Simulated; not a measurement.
# Magnetic state of 1 ML Ni on Pt(111), fcc site, 1 substrate layers from several starts

Wanted: the moments of 1 ML Ni on Pt(111), fcc site, 1 substrate layers and the energy of each order that was tried.

Program: an electronic-structure code. Level of theory: LDA; plane-wave spin-polarised DFT, collinear, PAW, relaxation of atoms; PAW set soft_1. Results are calculated unless marked as measured.

Report form: the programs' logs are mostly left out.

## Step 1: The starting structure

The cell holds 2 atoms: 1 Pt and 1 Ni. Cell: a = 2.773 Å, b = 2.773 Å, c = 16.082 Å, α = 90.0°, β = 90.0°, γ = 120.0°. pseudomorphic film on a typed substrate lattice, hard-sphere layer spacings, unrelaxed, 14 A of vacuum. Vacuum lies along c.

## Step 2: A first, coarse relaxation

The free atoms are relaxed at fixed cell.

The input, input.yaml:

```yaml
crystal:
  lattice:
    - [2.773131, 0.0, 0.0]
    - [-1.386566, 2.401602, 0.0]
    - [0.0, 0.0, 16.082169]
  atoms:
    - { symbol: Pt, position: [0.0, 0.0, 0.435265] }
    - { symbol: Ni, position: [0.666667, 0.333333, 0.564735], spin: 1.0 }
magnetization:
  spin_polarized: true
kpoints:
  mp_grid: { grid: [12, 12, 1] }
hamiltonian:
  xc: lda
  pseudopotentials: { kind: paw, paw: { folder: soft_1 }, xc_functional: pbe }
scf:
  occupations: { method: fermi_dirac, width: 0.1 }
  lower_state_search: "off"
relax:
  adjacent_minimum: "off"
  f_tol: 0.05
  max_steps: 40
```

Started as:

```bash
> dft run input.yaml --threads 4 --pin off --max-ram 8192MiB --backend cpu --events-out ev --progress --plain --runs-dir out
```

Elapsed: 6.4 s, on 4 threads of AMD EPYC 9R14 (Zen 4), shared host; peak memory 0.5 GiB; 20 s of CPU time.

Relaxation path:

```tsv
step	energy less that of the first step (eV)	largest force component (eV/Å)
1	0.0000	0.9487
2	-0.0799	0.0616
3	-0.0801	0.0021
```

Forces are held to the 6 operations that the run works with; a distortion that breaks them can't arise in this run.

The atoms that moved most (Å):

```tsv
atom	dx	dy	dz	length
Pt1	0.000	0.000	0.078	0.078
Ni2	0.000	0.000	-0.078	0.078
```

Final coordinates:

```cif
data_structure
_symmetry_space_group_name_H-M 'P 1'
_symmetry_Int_Tables_number 1
_cell_length_a 2.7731
_cell_length_b 2.7731
_cell_length_c 16.0822
_cell_angle_alpha 90.000
_cell_angle_beta 90.000
_cell_angle_gamma 120.000
_cell_volume 107.11
loop_
_atom_site_label
_atom_site_type_symbol
_atom_site_fract_x
_atom_site_fract_y
_atom_site_fract_z
_atom_site_occupancy
Pt1 Pt 0.00000 0.00000 0.44010 1
Ni2 Ni 0.66667 0.33333 0.55990 1
```

The relaxation ends 40 meV an atom lower, with a largest force component of 0.0021 eV/Å.

## Step 3: Relaxing the structure

The relaxation goes on from the geometry reached so far.

input.yaml, the sections that differ from step 2:

```yaml
crystal:
  lattice:
    - [2.77313106, 2.9e-07, 0.0]
    - [-1.38656578, 2.4016018, 0.0]
    - [0.0, 0.0, 16.082169]
  atoms:
    - { symbol: Pt, position: [0.0, 0.0, 0.44010065] }
    - { symbol: Ni, position: [0.66666667, 0.33333333, 0.55989935], spin: 1.0 }
kpoints:
  mp_grid: { grid: [18, 18, 1] }
relax:
  adjacent_minimum: "off"
  f_tol: 0.01
  max_steps: 60
# magnetization, hamiltonian, scf: as in step 2
```

The job ended after 6.1 s (4 threads; peak memory 0.58 GiB; 22 s of CPU time).

Hardly anything moved in the relaxation; the energy changed by under 0.2 meV an atom.

## Step 4: Order 1, typed as ferro +

The first start has every moment pointing the same way.

input.yaml, the sections that differ from step 3:

```yaml
crystal:
  lattice:
    - [2.77313106, 2.9e-07, 0.0]
    - [-1.38656578, 2.4016018, 0.0]
    - [0.0, 0.0, 16.082169]
  atoms:
    - { symbol: Pt, position: [0.0, 0.0, 0.44014785] }
    - { symbol: Ni, position: [0.66666667, 0.33333333, 0.55985215], spin: 1.0 }
scf:
  occupations: { method: fermi_dirac, width: 0.1 }
checkpoint:
  write: ground.run
  compress: false
  write_wavefunctions: false
  write_every: 100000
# magnetization, kpoints, hamiltonian: as in step 3
# relax: removed
```

The job ended after 6.2 s (4 threads; peak memory 0.57 GiB; 20 s of CPU time).

Site moment by atom:

```tsv
atom	site moment (μB)
Pt1	0.259
Ni2	0.887
```

The run ends ferromagnetic, with moments up to 0.887 μB.

## Step 5: Order 2, typed as antiferro q=(0,1/2,0) +−

Wavevectors q are in fractions of the reciprocal vectors of the first cell as typed.

Now an order with opposed moments, at the same cutoff and smearing.

The cell is doubled to 4 atoms to hold this order.

input.yaml, the sections that differ from step 4:

```yaml
crystal:
  lattice:
    - [2.77313106, 2.9e-07, 0.0]
    - [-2.77313156, 4.8032036, 0.0]
    - [0.0, 0.0, 16.082169]
  atoms:
    - { symbol: Pt, position: [0.0, 0.0, 0.44014785] }
    - { symbol: Pt, position: [0.0, 0.5, 0.44014785] }
    - { symbol: Ni, position: [0.66666667, 0.166666665, 0.55985215], spin: 1.0 }
    - { symbol: Ni, position: [0.66666667, 0.666666665, 0.55985215], spin: -1.0 }
kpoints:
  mp_grid: { grid: [18, 9, 1] }
# magnetization, hamiltonian, scf, checkpoint: as in step 4
```

Elapsed: 2.6 min, on 4 threads; peak memory 2.1 GiB.

Site moment by atom:

```tsv
atom	site moment (μB)
Pt1	-0.259
Pt2	-0.259
Ni3	-0.887
Ni4	-0.887
```

The run ends ferromagnetic, with moments up to 0.887 μB; some typed moments turned over.

## Step 6: The states side by side

Lowest of the starts tried; no proof of the ground state; «order kept» is no where a typed moment turned over or fell under 0.15 μB. Ranking, by row:

```tsv
typed order	final state	order kept	energy over the lowest (meV an atom)	energy (meV a magnetic atom)	largest moment (μB)	net moment (μB a cell)	atoms
ferro +	ferromagnetic	yes	0	0	0.887	1.137	2
antiferro q=(0,1/2,0) +-	ferromagnetic	no	0	0	0.887	-2.273	4
```

## Step 7: What came out

```
lowest state found                : ferromagnetic (typed ferro +)
largest site moment in that state : 0.887 μB
net moment a cell in that state   : 1.14 μB
```

What this shows: Of the runs that finished, the ferromagnetic state from the start «ferro +» lies lowest, with moments up to 0.887 μB. 1 of 2 starts lost or turned typed moments, so their energies belong to the state reached, not the one typed.

**Limits.** Only free energies at a smearing of 0.1 eV are compared; with states at the Fermi level the differences shift at zero width. Only the starts of this study were tried; further patterns, canted and longer-period orders are not in the ranking.

[Logs and program files are shortened in this print: banners, set-up blocks, solver, clock and traceback lines can be left out without a mark of their own.]

[Logs are printed without paths, hosts, clocks, repeated set-up lines and the standing remarks that a program may print on its own settings, such as how far it seeks lower states.]

[Hosts, paths, dates, database ids (printed as entryN), source tags and the programs' standing remarks are cut or masked in the printed files.]

[Where a cell is said to come from a database of computed structures, the database is the Materials Project.]
